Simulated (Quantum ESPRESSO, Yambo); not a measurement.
# Excitons of SnSe (puckered monolayer (GeS type)): kernels and approximations, part 2 of 2

Wanted: excitons and ε₂ of SnSe (puckered monolayer (GeS type)), with cost.

Quantum ESPRESSO 7.5 and Yambo 5.3.0; PBE and many-body steps on it, plane waves. Known limits of the many-body steps: not at the basis limit; no spin-orbit coupling; bindings not settled in the k mesh.

So far. Step 19 (k mesh (10×10×1)): The lowest state lies at 1.219 eV, 0.436 eV under the direct gap. Step 20 (Triplet (no exchange term)): The lowest triplet lies at 1.204 eV; without spin-orbit coupling triplets are dark, so no spectrum is read.

## 21. Empty states on the mesh, 12×12×1 mesh, 77 bands

This step: Quantum ESPRESSO 7.5; DFT, PBE, plane waves, norm-conserving pseudopotentials.

Input file pw.in:

```
&control
  calculation = 'nscf'
  prefix = 'x'
  outdir = 'o'
  pseudo_dir = 'pseudo'
/
&system
  ibrav = 0
  nat = 4
  ntyp = 2
  ecutwfc = 104.0
  nbnd = 77
  force_symmorphic = .true.
/
&electrons
  conv_thr = 1e-9
  electron_maxstep = 80
  diago_full_acc = .true.
  diago_thr_init = 5e-6
/
ATOMIC_SPECIES
  Sn 118.71 Sn.upf
  Se 78.971 Se.upf
CELL_PARAMETERS angstrom
  4.3808270410 0.0000000000 0.0000000000
  0.0000000000 4.2957136340 0.0000000000
  0.0000000000 0.0000000000 14.0000000000
ATOMIC_POSITIONS crystal
  Sn 0.0736419225 0.0000000000 0.5977186340
  Se 0.5263580775 0.5000000000 0.5967975311
  Sn 0.5736419225 0.5000000000 0.4022822360
  Se 0.0263580775 0.0000000000 0.4032033388
K_POINTS automatic
  12 12 1 0 0 0
```

Run with:

```console
OMP_NUM_THREADS=1 mpirun -n 8 pw.x -nk 4 -in pw.in > pw.out
```

Run time: 82 s. Hardware: 8 MPI ranks of AMD EPYC 7R43, shared host; peak memory 1.6 GiB; 11 min of CPU time.

Numbers from this step:

```
gap                                                           : 0.8926 eV
k of the valence top                                          : 0.4167, 0, 0
k of the conduction bottom                                    : 0, 0.4167, 0
least direct gap                                              : 0.9122 eV
k points computed                                             : 49
lowest point of the top converged band, above the valence top : 13.19 eV
```

On this mesh the gap is 0.893 eV.

## 22. Conversion and set-up

This step: Yambo 5.3.0; conversion and set-up on PBE, plane waves, norm-conserving pseudopotentials.

Run with:

```console
(cd o/x.save; p2y > p2y.log; mv SAVE ../..); yambo > setup.log
```

## 23. k mesh (12×12×1)

This step: Bethe-Salpeter equation on PBE with a scissors shift, plane waves, norm-conserving pseudopotentials.

Input file bse10.in:

```
optics
bss
bse
em1s
dipoles
rim_cut
rim_w
RandQpts= 3000000
RandGvec= 100 RL
CUTGeo= "slab z"
RandGvecW= 9 RL
Chimod= "HARTREE"
BSKmod= "SEX"
BSEmod= "resonant"
BSSmod= "d"
BSENGexx= 20 Ry
BSENGBlk= 4 Ry
% BSEQptR
 1 | 1 |
%
% BSEBands
 45 | 50 |
%
% BEnRange
 0 | 4 | eV
%
% BDmRange
 0.05 | 0.05 | eV
%
BEnSteps= 81
% BLongDir
 1 | 0 | 0 |
%
% BndsRnXs
 27 | 77 |
%
NGsBlkXs= 4 Ry
% LongDrXs
 1 | 1 | 0 |
%
% KfnQP_E
 0.71 | 1.0 | 1.0 |
%
WRbsWF
FFTGvecs= 47 Ry
```

Run with:

```console
OMP_NUM_THREADS=2 mpirun -n 4 yambo -F bse10.in -J bse10 -C bse10 > bse10.log
```

Numbers from this step:

```yaml
transitions_in_the_window: 1152
direct_gap_of_the_transition_levels: 1.622 eV
lowest_state: 1.227 eV
first_strong_exciton_over_a_fiftieth_of_the_strongest_listed: 1.227 eV
binding_of_the_lowest_state_below_the_direct_gap: 0.3953 eV
```

The lowest state lies at 1.227 eV, 0.395 eV under the direct gap.

## 24. Triplet (no exchange term)

bse11.in, as its differences from bse10.in of step 23:

```diff
@@ -15,3 +15,3 @@
 BSSmod= "d"
-BSENGexx= 20 Ry
+BSENGexx= 1 RL
 BSENGBlk= 4 Ry
```

Run with:

```console
OMP_NUM_THREADS=2 mpirun -n 4 yambo -F bse11.in -J bse11,bse10_W -C bse11 > bse11.log
```

The lowest triplet lies at 1.215 eV; without spin-orbit coupling triplets are dark, so no spectrum is read.

## 25. Spectrum in a wider window

Input file bse12.in:

```
optics
bss
bse
em1s
dipoles
rim_cut
rim_w
RandQpts= 3000000
RandGvec= 100 RL
CUTGeo= "slab z"
RandGvecW= 9 RL
Chimod= "HARTREE"
BSKmod= "SEX"
BSEmod= "resonant"
BSSmod= "h"
BSENGexx= 20 Ry
BSENGBlk= 4 Ry
% BSEQptR
 1 | 1 |
%
% BSEBands
 41 | 54 |
%
% BEnRange
 0 | 7 | eV
%
% BDmRange
 0.1 | 0.1 | eV
%
BEnSteps= 141
% BLongDir
 1 | 0 | 0 |
%
% BndsRnXs
 27 | 77 |
%
NGsBlkXs= 4 Ry
% LongDrXs
 1 | 1 | 0 |
%
% KfnQP_E
 0.71 | 1.0 | 1.0 |
%
BSHayTrs= -0.02
FFTGvecs= 47 Ry
```

Run with:

```console
OMP_NUM_THREADS=2 mpirun -n 4 yambo -F bse12.in -J bse12,bse10_W -C bse12 > bse12.log
```

This step gave:

```
transitions in the window           : 6912
direct gap of the transition levels : 1.622 eV
```

## 26. The runs together

```
                       run     mesh  transitions  broadening (eV)  direct gap (eV)  lowest state (eV)  binding (eV)  tallest peak (eV)  height
                  excitons    4×6×1          192             0.05            2.326              1.565         0.762               2.30     112
triplet (no exchange term)    4×6×1          192             0.05            2.326              1.534         0.792                  -       -
            k mesh (6×6×1)    6×6×1          288             0.05            2.326              1.695         0.631               1.90     120
triplet (no exchange term)    6×6×1          288             0.05            2.326              1.633         0.693                  -       -
            k mesh (8×8×1)    8×8×1          512             0.05            1.835              1.328         0.507               2.00     107
triplet (no exchange term)    8×8×1          512             0.05            1.835              1.307         0.528                  -       -
          k mesh (10×10×1)  10×10×1          800             0.05            1.655              1.219         0.436               2.05     105
triplet (no exchange term)  10×10×1          800             0.05            1.655              1.204         0.451                  -       -
          k mesh (12×12×1)  12×12×1         1152             0.05            1.622              1.227         0.395               2.10    84.0
triplet (no exchange term)  12×12×1         1152             0.05            1.622              1.215         0.408                  -       -
spectrum in a wider window  12×12×1         6912              0.1            1.622                  -             -               2.05    70.4
```

## 27. Summary of results

| Item | Value |
| --- | --- |
| excitons | lowest state 1.565 eV (not settled in the k mesh) |
| triplet (no exchange term) | lowest state 1.534 eV (not settled in the k mesh) |
| k mesh (6×6×1) | lowest state 1.695 eV (not settled in the k mesh) |
| triplet (no exchange term) | lowest state 1.633 eV (not settled in the k mesh) |
| k mesh (8×8×1) | lowest state 1.328 eV (not settled in the k mesh) |
| triplet (no exchange term) | lowest state 1.307 eV (not settled in the k mesh) |
| k mesh (10×10×1) | lowest state 1.219 eV (not settled in the k mesh) |
| triplet (no exchange term) | lowest state 1.204 eV (not settled in the k mesh) |
| k mesh (12×12×1) | lowest state 1.227 eV (not settled in the k mesh) |
| triplet (no exchange term) | lowest state 1.215 eV (not settled in the k mesh) |

On the 4×6×1 mesh the lowest exciton lies at 1.565 eV, 0.762 eV below the direct gap. That state is dark or weak; the first strong one lies at 1.586 eV. Bindings below are those of the lowest state. The binding falls with the mesh: 0.76 eV on 4×6×1, 0.63 eV on 6×6×1, 0.51 eV on 8×8×1, 0.44 eV on 10×10×1 and 0.40 eV on 12×12×1. A line in one over the number of k points through the two densest ends at 0.30 eV, a rough limit. Triplet (no exchange term), against «excitons (4×6×1)»: the lowest state moves by −0.031 eV (keys changed: BSENGexx). Triplets are dark. k mesh (6×6×1), against «excitons (4×6×1)»: the lowest state moves by +0.131 eV. Triplet (no exchange term), against «k mesh (6×6×1)»: the lowest state moves by −0.062 eV (keys changed: BSENGexx). Triplets are dark. k mesh (8×8×1), against «k mesh (6×6×1)»: the lowest state moves by −0.368 eV (keys changed: BEnSteps, BEnRange and the mesh). Triplet (no exchange term), against «k mesh (8×8×1)»: the lowest state moves by −0.021 eV (keys changed: BSENGexx). Triplets are dark. k mesh (10×10×1), against «k mesh (8×8×1)»: the lowest state moves by −0.108 eV. Triplet (no exchange term), against «k mesh (10×10×1)»: the lowest state moves by −0.015 eV (keys changed: BSENGexx). Triplets are dark. k mesh (12×12×1), against «k mesh (10×10×1)»: the lowest state moves by +0.008 eV. Triplet (no exchange term), against «k mesh (12×12×1)»: the lowest state moves by −0.012 eV (keys changed: BSENGexx). Triplets are dark. A rigid shift treats all transitions alike. In the G0W0 table the openings from the upper filled bands to the empty bands at the same k run from +0.60 to +0.73 eV (median +0.71), where the shift is +0.71 eV, so peaks stand off by such differences. Lines within a few meV of each other can be one level split by numerical noise, or distinct levels. Screening is static and electronic alone, and only transitions inside the band window count. The many-body steps are scalar-relativistic: spin-orbit coupling is not in them.

[Paths, hosts, dates, memory and timing lines, banners, echoed tables and standing remarks are left out of the program output.]

[Logs are printed without paths, hosts, clocks, repeated set-up lines and the standing remarks that a program may print on its own settings, such as how far it seeks lower states.]

[Runs of the session that timed out or met a known fault of the program may be left out.]

[Hosts, paths, dates, database ids (printed as entryN), source tags and the programs' standing remarks are cut or masked in the printed files.]
